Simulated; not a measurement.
# How fast states decay through Y2MoWN6

Wanted: the relaxed cell of Y2MoWN6, its band edges and its decay constants. It is built by putting Mo for part of the W in the YWN3 structure of space group Cmcm, with the volume rescaled by atomic radii. The parent structure comes from the Materials Project.

Program: an electronic-structure code. Level of theory: r2SCAN DFT, plane waves, PAW files, in the first sound run; inputs show where later runs differ. Results are calculated unless marked as measured.

The structure was built from a prototype and need not be the compound's stable phase.

**1. The starting structure**

Symmetry: Amm2, No. 38, orthorhombic system. The conventional cell has a = 6.042 Å, b = 3.447 Å, c = 13.191 Å, α = 90.00°, β = 90.00°, γ = 90.00°. Y has 7 N at 2.39 to 2.49 Å nearest. Nearest to Y lie 7 N at 2.39 to 2.49 Å. Mo has 4 N at 1.83 to 1.94 Å nearest. Nearest to W lie 4 N at 1.83 to 1.94 Å. N has 1 Mo at 1.83 Å and 3 Y at 2.39 to 2.48 Å nearest. N has 1 W at 1.83 Å and 3 Y at 2.39 to 2.48 Å nearest. It derives from YWN3. Mo for part of the W in the YWN3 structure of space group Cmcm. Farther neighbours and most contacts between anions are not listed.

As a file:

```
Y Mo W N
1.0
     1.72365   -6.59527    0.00000
     1.72365    6.59527    0.00000
     0.00000    0.00000    6.04226
Y Mo W N
2 1 1 6
Direct
  0.68527 0.31473 0.25000
  0.31473 0.68527 0.75000
  0.07070 0.92930 0.75000
  0.92930 0.07070 0.25000
  0.16003 0.83997 0.98201
  0.83997 0.16003 0.48201
  0.50324 0.49676 0.75000
  0.83997 0.16003 0.01799
  0.16003 0.83997 0.51799
  0.49676 0.50324 0.25000
```

**2. Cell and atoms at rest**

The substituted atoms don't fit the parent's cell, so cell and atoms relax together. A small smearing keeps the run stable in case the gap closes on the way.

Contents of input.yaml:

```yaml
crystal:
  lattice:
    - [1.7236543196, -6.5952672691, 0.0]
    - [1.7236543196, 6.5952672691, 0.0]
    - [0.0, 0.0, 6.0422606373]
  atoms:
    - { symbol: "Y", position: [0.68527, 0.31473, 0.25] }
    - { symbol: "Y", position: [0.31473, 0.68527, 0.75] }
    - { symbol: Mo, position: [0.0707, 0.9293, 0.75] }
    - { symbol: W, position: [0.9293, 0.0707, 0.25] }
    - { symbol: "N", position: [0.16003, 0.83997, 0.98201] }
    - { symbol: "N", position: [0.83997, 0.16003, 0.48201] }
    - { symbol: "N", position: [0.50324, 0.49676, 0.75] }
    - { symbol: "N", position: [0.83997, 0.16003, 0.01799] }
    - { symbol: "N", position: [0.16003, 0.83997, 0.51799] }
    - { symbol: "N", position: [0.49676, 0.50324, 0.25] }
kpoints:
  mp_grid: { grid: [6, 6, 4] }
scf:
  occupations: { method: gaussian, width: 0.03 }
hamiltonian:
  xc: r2scan
output:
  forces: true
  stress: true
relax:
  f_tol: 0.02
  max_steps: 60
  cell: {}
```

Command:

```console
$ dft run input.yaml --threads 2 --pin off --max-ram 4096MiB --backend cpu --events-out ev --progress --plain --runs-dir out
```

Numbers of over 12 decimals in the logs are rounded to 6 here.

Log:

```text
Engine: dft, aarch64-unknown-linux-gnu
Pseudopotentials: kind: paw
Pseudopotential: Y, paw, valence charge 11, recommended cutoff 500 eV (meta_gga), Y.paw
Pseudopotential: Mo, paw, valence charge 14, recommended cutoff 500 eV (meta_gga), Mo.paw
Pseudopotential: W, paw, valence charge 14, recommended cutoff 500 eV (meta_gga), W.paw
Pseudopotential: N, paw, valence charge 5, recommended cutoff 500 eV (meta_gga), N.paw
Functional definition: r2SCAN
  parameter k0 = 0.174
  parameter k1 = 0.065
  parameter a1 = 4.9479
  exchange = r2scan_x(k0 = k0, k1 = k1, a1 = a1)
  correlation = r2scan_c
Crystal: 10 atoms, lattice volume = 137.376 Å³
Basis set: ecut = 500 eV, 3525 PW (Γ), exchange–correlation on 200×200×180 points (64 copies of the dense FFT grid, shifted against one another)
Bands: 50, of which v1, the nominal top of the filled ones, is band 40 counted from 1 (39 counted from 0)
Symmetry: 4 space group operations
Space group: Amm2 (ITA 38), of the structure as read, at distance tolerance 5.2e-5 Å
k-points: 39 of 144 (time reversal used)
Non-local potential: Y, projectors of the file, l = 0: 3, l = 1: 2, l = 2: 2, l = 3: 1
Non-local potential: Mo, projectors of the file, l = 0: 3, l = 1: 2, l = 2: 2, l = 3: 1
Non-local potential: W, projectors of the file, l = 0: 3, l = 1: 2, l = 2: 2, l = 3: 1
Non-local potential: N, projectors of the file, l = 0: 2, l = 1: 2, l = 2: 1
PAW form: soft (Blöchl's): semilocal exchange-correlation on the pseudo side does not see the compensation charge
PAW frozen core: Y, regenerated for the run's functional (the file was generated under x = pbe(κ = 0.804, μ = 0.219515), c = pbe(β = 0.066725))
PAW frozen core: Mo, regenerated for the run's functional (the file was generated under x = pbe(κ = 0.804, μ = 0.219515), c = pbe(β = 0.066725))
PAW frozen core: W, regenerated for the run's functional (the file was generated under x = pbe(κ = 0.804, μ = 0.219515), c = pbe(β = 0.066725))
PAW frozen core: N, regenerated for the run's functional (the file was generated under x = pbe(κ = 0.804, μ = 0.219515), c = pbe(β = 0.066725))
PAW one-centre angular grid: Y, 590 points (default); XC on 160 Gauss nodes
PAW one-centre angular grid: Mo, 590 points (default); XC on 160 Gauss nodes
PAW one-centre angular grid: W, 590 points (default); XC on 160 Gauss nodes
PAW one-centre angular grid: N, 302 points (default); XC on 160 Gauss nodes
Initial density: superposition of atomic densities (neutral atoms: chi_scale 0, normalization atom), corrected by the library's trained network
Initial wavefunctions: pseudopotential atomic-orbital guess
Functional: x = r2scan, c = r2scan; τ floored in thin density (d = 2e-4 eV/Å³)
SCF iter   1: F=—  HF=-25404.627134 eV  |F-HF|=—  |Δ(HF+E_count)|=         —  Δρ=1.61e-2  dr2=5.72e-1  dr2_τ=7.96e-1  ethr=1.77e-3  ⟨swp⟩=6.4  Hψ=7415  notcnv=0  defer=11
preconditioner: auto → Resta (q_TF=auto, 2.493 Å⁻¹)  ε∞=4.6  [insulator: Δε(μ)=1.404 eV  Ē_g=12.869 eV  σ=0.030 eV  W_gap=1.00  n_scr=36 (ndim 8)  ℏωp=24.5 eV  f_vac=0.000  D(μ)=0.00/eV (n_scr^D=0)  ε∞_Penn≈4.6]
SCF iter   2: F=—  HF=-25404.717992 eV  |F-HF|=—  |Δ(HF+E_count)|=   9.09e-2  Δρ=9.09e-3  dr2=1.19e-1  dr2_τ=4.58e-2  ethr=7.15e-4  ⟨swp⟩=2.1  Hψ=3394  notcnv=0  defer=137
SCF iter   3: F=—  HF=-25404.704870 eV  |F-HF|=—  |Δ(HF+E_count)|=   1.31e-2  Δρ=4.13e-3  dr2=1.69e-2  dr2_τ=1.06e-3  ethr=1.49e-4  ⟨swp⟩=2.0  Hψ=2731  notcnv=0  defer=98
automatic band count: iteration 3 solves 49 bands in place of 50: the levels show a gap, and the empty bands left out lie too high to hold charge; the band table lists the bands solved (type scf.n_extra_bands for more)
SCF iter   4: F=—  HF=-25404.703566 eV  |F-HF|=—  |Δ(HF+E_count)|=   1.30e-3  Δρ=1.41e-3  dr2=3.30e-3  dr2_τ=6.35e-4  ethr=2.11e-5  ⟨swp⟩=2.0  Hψ=3204  notcnv=0  defer=98
SCF iter   5: F=—  HF=-25404.703165 eV  |F-HF|=—  |Δ(HF+E_count)|=   4.01e-4  Δρ=4.47e-4  dr2=2.04e-4  dr2_τ=3.23e-5  ethr=4.12e-6  ⟨swp⟩=2.0  Hψ=2731  notcnv=0  defer=98
SCF iter   6: F=—  HF=-25404.703192 eV  |F-HF|=—  |Δ(HF+E_count)|=   2.70e-5  Δρ=1.63e-4  dr2=4.67e-5  dr2_τ=6.84e-6  ethr=2.55e-7  ⟨swp⟩=2.0  Hψ=2726  notcnv=0  defer=98
SCF iter   7: F=—  HF=-25404.702805 eV  |F-HF|=—  |Δ(HF+E_count)|=   3.88e-4  Δρ=5.73e-5  dr2=6.48e-6  dr2_τ=3.96e-7  ethr=5.83e-8  ⟨swp⟩=2.1  Hψ=2737  notcnv=0  defer=98
SCF iter   8: F=—  HF=-25404.702805 eV  |F-HF|=—  |Δ(HF+E_count)|=   5.63e-7  Δρ=3.21e-5  dr2=1.80e-6  dr2_τ=2.45e-7  ethr=8.10e-9  ⟨swp⟩=2.0  Hψ=2740  notcnv=0  defer=98
SCF iter   9: F=-25404.702805 eV  HF=-25404.702805 eV  |F-HF|=4.47e-10  |Δ(HF+E_count)|=   1.78e-7  Δρ=6.99e-6  dr2=6.95e-8  dr2_τ=5.50e-9  ethr=1.25e-10  ⟨swp⟩=3.8  Hψ=7962  notcnv=0
SCF 1 converged in 9 iterations: F = -25404.702805 eV  dr2 = 6.95e-8
  greatest PAW one-centre occupation: 0.999 electrons in one spin orbital (limit 2), on the W atom at site 3 (counted from 0), in its partial waves of l = 0
relax step   1: F+E_penalty+E_count = -25404.70280495 eV  Δ(F+E_penalty+E_count) = +0.000e0 eV  max|allowed force component| = 8.827e-1 eV/Å  Δτ_max = 0.0000 Å  P = -3.182 GPa  Ω = 137.376 Å³  (9 SCF iters, dr2 threshold 1.00e-7 eV, accepted)
Crystal: 10 atoms, lattice volume = 135.091 Å³
Basis set: ecut = 500 eV, 3453 PW (Γ), exchange–correlation on 200×200×180 points (64 copies of the dense FFT grid, shifted against one another)
Initial density: handed on by an earlier stage of this run
Initial wavefunctions: those handed on with the density
iter 1 solved again at ethr=2.96e-5 eV; its pass at ethr=3.10e-3 eV (dr2=2.37e-2 eV) is discarded
SCF iter   1: F=—  HF=-25404.698834 eV  |F-HF|=—  |Δ(HF+E_count)|=         —  Δρ=4.03e-3  dr2=2.46e-2  dr2_τ=5.30e-2  ethr=2.96e-5  ⟨swp⟩=1.4  Hψ=9006  notcnv=0
automatic band count: iteration 1 solves 46 bands in place of 50: the levels show a gap, and the empty bands left out lie too high to hold charge; the band table lists the bands solved (type scf.n_extra_bands for more)
preconditioner: auto → Resta (q_TF=auto, 2.500 Å⁻¹)  ε∞=5.2  [insulator: Δε(μ)=1.185 eV  Ē_g=12.140 eV  σ=0.030 eV  W_gap=1.00  n_scr=36 (ndim 8)  ℏωp=24.7 eV  f_vac=0.001  D(μ)=0.00/eV (n_scr^D=0)  ε∞_Penn≈5.2]
SCF iter   2: F=—  HF=-25404.730480 eV  |F-HF|=—  |Δ(HF+E_count)|=   3.16e-2  Δρ=1.54e-3  dr2=2.80e-3  dr2_τ=1.42e-3  ethr=2.96e-5  ⟨swp⟩=2.0  Hψ=3315  notcnv=0
SCF iter   3: F=—  HF=-25404.730545 eV  |F-HF|=—  |Δ(HF+E_count)|=   6.45e-5  Δρ=8.69e-4  dr2=9.93e-4  dr2_τ=9.05e-5  ethr=3.49e-6  ⟨swp⟩=2.0  Hψ=2285  notcnv=0
[...]
iter 1 solved again at ethr=9.54e-6 eV; its pass at ethr=3.10e-3 eV (dr2=7.63e-3 eV) is discarded
SCF iter   1: F=—  HF=-25404.726095 eV  |F-HF|=—  |Δ(HF+E_count)|=         —  Δρ=1.75e-3  dr2=7.19e-3  dr2_τ=2.34e-2  ethr=9.54e-6  ⟨swp⟩=2.3  Hψ=8591  notcnv=0
automatic band count: iteration 1 solves 46 bands in place of 50: the levels show a gap, and the empty bands left out lie too high to hold charge; the band table lists the bands solved (type scf.n_extra_bands for more)
preconditioner: auto → Resta (q_TF=auto, 2.499 Å⁻¹)  ε∞=5.2  [insulator: Δε(μ)=1.155 eV  Ē_g=12.109 eV  σ=0.030 eV  W_gap=1.00  n_scr=36 (ndim 8)  ℏωp=24.7 eV  f_vac=0.002  D(μ)=0.00/eV (n_scr^D=0)  ε∞_Penn≈5.2]
SCF iter   2: F=—  HF=-25404.732899 eV  |F-HF|=—  |Δ(HF+E_count)|=   6.80e-3  Δρ=9.49e-4  dr2=8.68e-4  dr2_τ=2.58e-4  ethr=8.98e-6  ⟨swp⟩=2.0  Hψ=3308  notcnv=0
SCF iter   3: F=—  HF=-25404.732480 eV  |F-HF|=—  |Δ(HF+E_count)|=   4.20e-4  Δρ=5.08e-4  dr2=3.16e-4  dr2_τ=3.69e-5  ethr=1.09e-6  ⟨swp⟩=2.0  Hψ=2578  notcnv=0
SCF iter   4: F=—  HF=-25404.732479 eV  |F-HF|=—  |Δ(HF+E_count)|=   9.08e-7  Δρ=1.41e-4  dr2=2.89e-5  dr2_τ=6.39e-6  ethr=3.95e-7  ⟨swp⟩=2.1  Hψ=2756  notcnv=0
SCF iter   5: F=—  HF=-25404.732479 eV  |F-HF|=—  |Δ(HF+E_count)|=   1.85e-7  Δρ=5.33e-5  dr2=3.70e-6  dr2_τ=7.21e-7  ethr=3.61e-8  ⟨swp⟩=2.0  Hψ=2721  notcnv=0
SCF iter   6: F=-25404.732479 eV  HF=-25404.732479 eV  |F-HF|=6.84e-8  |Δ(HF+E_count)|=   4.02e-7  Δρ=1.99e-5  dr2=6.14e-7  dr2_τ=7.55e-8  ethr=1.25e-9  ⟨swp⟩=4.8  Hψ=6392  notcnv=0
SCF 3 converged in 6 iterations: F = -25404.732479 eV  dr2 = 6.14e-7
relax step   3: F+E_penalty+E_count = -25404.73247886 eV  Δ(F+E_penalty+E_count) = -2.350e-3 eV  max|allowed force component| = 1.759e-1 eV/Å  Δτ_max = 0.0113 Å  P = +0.265 GPa  Ω = 135.584 Å³  energy of the carried Pulay correction = +7.951e-4 eV  (6 SCF iters, dr2 threshold 1.00e-6 eV, accepted)
[...]
relax step   4: F+E_penalty+E_count = -25404.73446580 eV  Δ(F+E_penalty+E_count) = -1.987e-3 eV  max|allowed force component| = 7.023e-2 eV/Å  Δτ_max = 0.0076 Å  P = -0.049 GPa  Ω = 135.861 Å³  energy of the carried Pulay correction = +6.715e-4 eV  (6 SCF iters, dr2 threshold 1.00e-6 eV, accepted)
[...]
relax step   5: F+E_penalty+E_count = -25404.73457557 eV  Δ(F+E_penalty+E_count) = -1.098e-4 eV  max|allowed force component| = 2.249e-2 eV/Å  Δτ_max = 0.0009 Å  P = +0.016 GPa  Ω = 135.824 Å³  energy of the carried Pulay correction = +6.877e-4 eV  (4 SCF iters, dr2 threshold 3.08e-7 eV, accepted)
[...]
relax step   6: F+E_penalty+E_count = -25404.73461437 eV  Δ(F+E_penalty+E_count) = -3.881e-5 eV  max|allowed force component| = 1.612e-2 eV/Å  Δτ_max = 0.0019 Å  P = +0.011 GPa  Ω = 135.825 Å³  energy of the carried Pulay correction = +6.873e-4 eV  (5 SCF iters, dr2 threshold 3.16e-8 eV, accepted)
Initial wavefunctions: pseudopotential atomic-orbital guess (no wavefunctions were taken with the density)
iter 1 solved again at ethr=6.21e-8 eV; its pass at ethr=3.10e-3 eV (dr2=4.97e-5 eV) is discarded
SCF iter   1: F=—  HF=-25404.734039 eV  |F-HF|=—  |Δ(HF+E_count)|=         —  Δρ=3.01e-5  dr2=1.47e-7  dr2_τ=1.01e-6  ethr=6.21e-8  ⟨swp⟩=3.2  Hψ=13048  notcnv=0
preconditioner: auto → Resta (q_TF=auto, 2.498 Å⁻¹)  ε∞=4.7  [insulator: Δε(μ)=1.154 eV  Ē_g=12.864 eV  σ=0.030 eV  W_gap=1.00  n_scr=36 (ndim 8)  ℏωp=24.7 eV  f_vac=0.002  D(μ)=0.00/eV (n_scr^D=0)  ε∞_Penn≈4.7]
SCF iter   2: F=—  HF=-25404.733919 eV  |F-HF|=—  |Δ(HF+E_count)|=   1.20e-4  Δρ=1.58e-5  dr2=4.28e-8  dr2_τ=4.80e-8  ethr=1.84e-10  ⟨swp⟩=2.8  Hψ=3511  notcnv=0
SCF iter   3: F=—  HF=-25404.733920 eV  |F-HF|=—  |Δ(HF+E_count)|=   7.31e-8  Δρ=3.65e-6  dr2=1.93e-8  dr2_τ=4.32e-9  ethr=5.35e-11  ⟨swp⟩=2.0  Hψ=3042  notcnv=0
SCF iter   4: F=—  HF=-25404.733920 eV  |F-HF|=—  |Δ(HF+E_count)|=   2.27e-9  Δρ=5.69e-7  dr2=4.67e-10  dr2_τ=7.48e-11  ethr=2.41e-11  ⟨swp⟩=2.0  Hψ=2832  notcnv=0
SCF iter   5: F=—  HF=-25404.733920 eV  |F-HF|=—  |Δ(HF+E_count)|=  1.56e-10  Δρ=3.52e-7  dr2=2.00e-10  dr2_τ=2.57e-11  ethr=1.00e-12  ⟨swp⟩=5.0  Hψ=7250  notcnv=0
SCF iter   6: F=-25404.733920 eV  HF=-25404.733920 eV  |F-HF|=1.82e-11  |Δ(HF+E_count)|=  1.46e-11  Δρ=1.94e-7  dr2=6.04e-11  dr2_τ=1.07e-11  ethr=1.00e-12  ⟨swp⟩=4.9  Hψ=6411  notcnv=0
SCF 7 converged in 6 iterations: F = -25404.733920 eV  dr2 = 6.04e-11
relax step   7: F+E_penalty+E_count = -25404.73391954 eV  Δ(F+E_penalty+E_count) = +6.948e-4 eV  max|allowed force component| = 1.606e-2 eV/Å  Δτ_max = 0.0000 Å  P = +0.011 GPa  Ω = 135.825 Å³  stress off target by 4.90e-2 GPa  SCF on the basis re-selected at this cell (its energy is not comparable with the rows above)  (6 SCF iters)
basis re-selected at this cell: Δ(F+E_penalty+E_count) = +6.948e-4 eV, ΔP = +0.001 GPa vs the last step (what re-selecting the basis moved, of the pressure what is left beyond the Pulay correction that the steps carried, after the strain that the cell walked since its last selection, with what the two solves' SCF thresholds leave and, on support functions, any second-order correction that the steps lacked; it is no m [...]
SCF converged after 6 iterations
Free energy (F): -25404.733920 eV
Harris-Foulkes:  -25404.733920 eV  (|F-HF|=1.82e-11)
Internal energy: -25404.733920 eV  (E = F + TS)
E sigma→0 (E₀):  -25404.733920 eV
Fermi energy:    11.926989 eV
--- Per-component energies (eV) ---
  E_band       = -562.187700
  E_kinetic    = 2282.091771
  E_local      = -4467.544808  (includes V_loc(G=0)·N_el)
  E_nonlocal   = 512.520634
  E_hartree    = 1493.243025
  E_xc         = -1122.865551
  E_vxc        = -1468.984949  (∫ρ·V_xc dr)
  E_paw        = -18264.133948  (= ΣΔE_a)
  E_vpaw       = -490.747185  (= ΣTr[D̂ρ^β])
  E_aug_tail   = 0.000075  (compensation charges beyond the density's cutoff)
  E_vtau       = 83.990608  (kinetic-family band-sum trace: ∫τ·v_τ [+ j·A + Jᵃ·Aᵃ] dr)
  E_ewald      = -5836.750671
  E_core_change = -1.294447  (= ΣΔE_core)
  E_smearing   = -0.000000  (= −TS)
  E_closure    = 0.000000  (closes the sum)
  Σ components = -25404.733920   (vs F -25404.733920, Δ=0.00e0)
--- Forces (eV/Å), atoms counted from 1 ---
  atom   1  Y      0.00000000    -0.00266917     0.00000000
  atom   2  Y      0.00000000    -0.00428036     0.00000000
  atom   3  Mo     0.00000000    -0.01606002     0.00000000
  atom   4  W      0.00000000     0.00178892     0.00000000
  atom   5  N      0.00000000     0.00595557    -0.00177063
  atom   6  N     -0.00000000     0.00045340    -0.00261072
  atom   7  N      0.00000000     0.01028586     0.00000000
  atom   8  N      0.00000000     0.00045340     0.00261072
  atom   9  N      0.00000000     0.00595557     0.00177063
  atom  10  N      0.00000000    -0.00190499     0.00000000
  max |Σ_I F_I| component: 2.18e-5 eV/Å
--- Stress (GPa, compression-positive) ---
        0.048987       0.000000       0.000000
        0.000000       0.008148       0.000000
        0.000000       0.000000      -0.023223
  P = ⅓ Tr σ = 0.0113 GPa (0.113 kbar)
--- Relaxed structure (6 steps of the walk, 6 accepted, 1 SCFs on fresh bases) ---
  F+E_penalty+E_count = -25404.73391954 eV   max|allowed force component| = 1.606e-2 eV/Å   (the final SCF, on the basis selected at the relaxed cell)
  cell:  # Å, volume = 135.8252 Å³
    - [1.717122, -6.565873, 0.0]
    - [1.717122, 6.565873, 0.0]
    - [0.0, 0.0, 6.023610]
  atoms:
    - { symbol: Y, position: [0.684300, 0.315700, 0.250000] }
    - { symbol: Y, position: [0.315726, 0.684274, 0.750000] }
    - { symbol: Mo, position: [0.071628, 0.928372, 0.750000] }
    - { symbol: W, position: [0.928987, 0.071013, 0.250000] }
    - { symbol: N, position: [0.159526, 0.840474, 0.981092] }
    - { symbol: N, position: [0.839990, 0.160010, 0.481196] }
    - { symbol: N, position: [0.503748, 0.496252, 0.750000] }
    - { symbol: N, position: [0.839990, 0.160010, 0.018804] }
    - { symbol: N, position: [0.159526, 0.840474, 0.518908] }
    - { symbol: N, position: [0.496580, 0.503420, 0.250000] }
```

Wall time 3 min (2 threads of Arm Neoverse V1, shared host); peak memory 0.98 GiB; 5.9 min of CPU time.

Step by step:

```csv
step,energy less that of the first step (eV),largest force component (eV/Å),pressure (GPa),volume (Å³)
1,0.0000,0.8827,-3.18,137.38
2,-0.0273,0.2125,0.74,135.09
3,-0.0297,0.1759,0.27,135.58
4,-0.0317,0.0702,-0.05,135.86
5,-0.0318,0.0225,0.02,135.82
6,-0.0318,0.0161,0.01,135.83
7*,-0.0311,0.0161,0.01,135.83
```

Relaxation steps marked * repeat the geometry before them on a plane-wave basis chosen anew for their cell, so energy and pressure can jump there.

The run keeps the 4 symmetry operations that it works with, so distortions that break them were not tested.

```csv
"conventional cell, symmetrised",before,after,change
a (Å),6.042,6.024,-0.3 %
b (Å),3.447,3.434,-0.4 %
c (Å),13.191,13.132,-0.4 %
volume (Å³/atom),13.74,13.58,-1.1 %
```

The atoms that moved most (Å, as changes of fractional coordinates times the final cell):

```csv
atom,dx,dy,dz,length
Y2,0.000,-0.013,0.000,0.013
Y1,0.000,0.013,0.000,0.013
Mo3,0.000,-0.012,0.000,0.012
N9,0.000,0.007,0.006,0.009
N5,0.000,0.007,-0.006,0.009
N7,0.000,-0.007,0.000,0.007
```

The relaxed structure:

```
Y Mo W N
1.0
     1.71712   -6.56587    0.00000
     1.71712    6.56587    0.00000
     0.00000    0.00000    6.02361
Y Mo W N
2 1 1 6
Direct
  0.68430 0.31570 0.25000
  0.31573 0.68427 0.75000
  0.07163 0.92837 0.75000
  0.92899 0.07101 0.25000
  0.15953 0.84047 0.98109
  0.83999 0.16001 0.48120
  0.50375 0.49625 0.75000
  0.83999 0.16001 0.01880
  0.15953 0.84047 0.51891
  0.49658 0.50342 0.25000
```

Numbers from this step:

```yaml
free_energy: -25404.7339 eV
fermi_energy: 11.93 eV
pressure: 0.01130 GPa
```

The largest force component on a free atom ends at 0.016 eV/Å.

[end of part 1 of 4]

[Logs are printed without paths, hosts, clocks, repeated set-up lines and the standing remarks that a program may print on its own settings, such as how far it seeks lower states.]

[Hosts, paths, dates, database ids (printed as entryN), source tags and the programs' standing remarks are cut or masked in the printed files.]
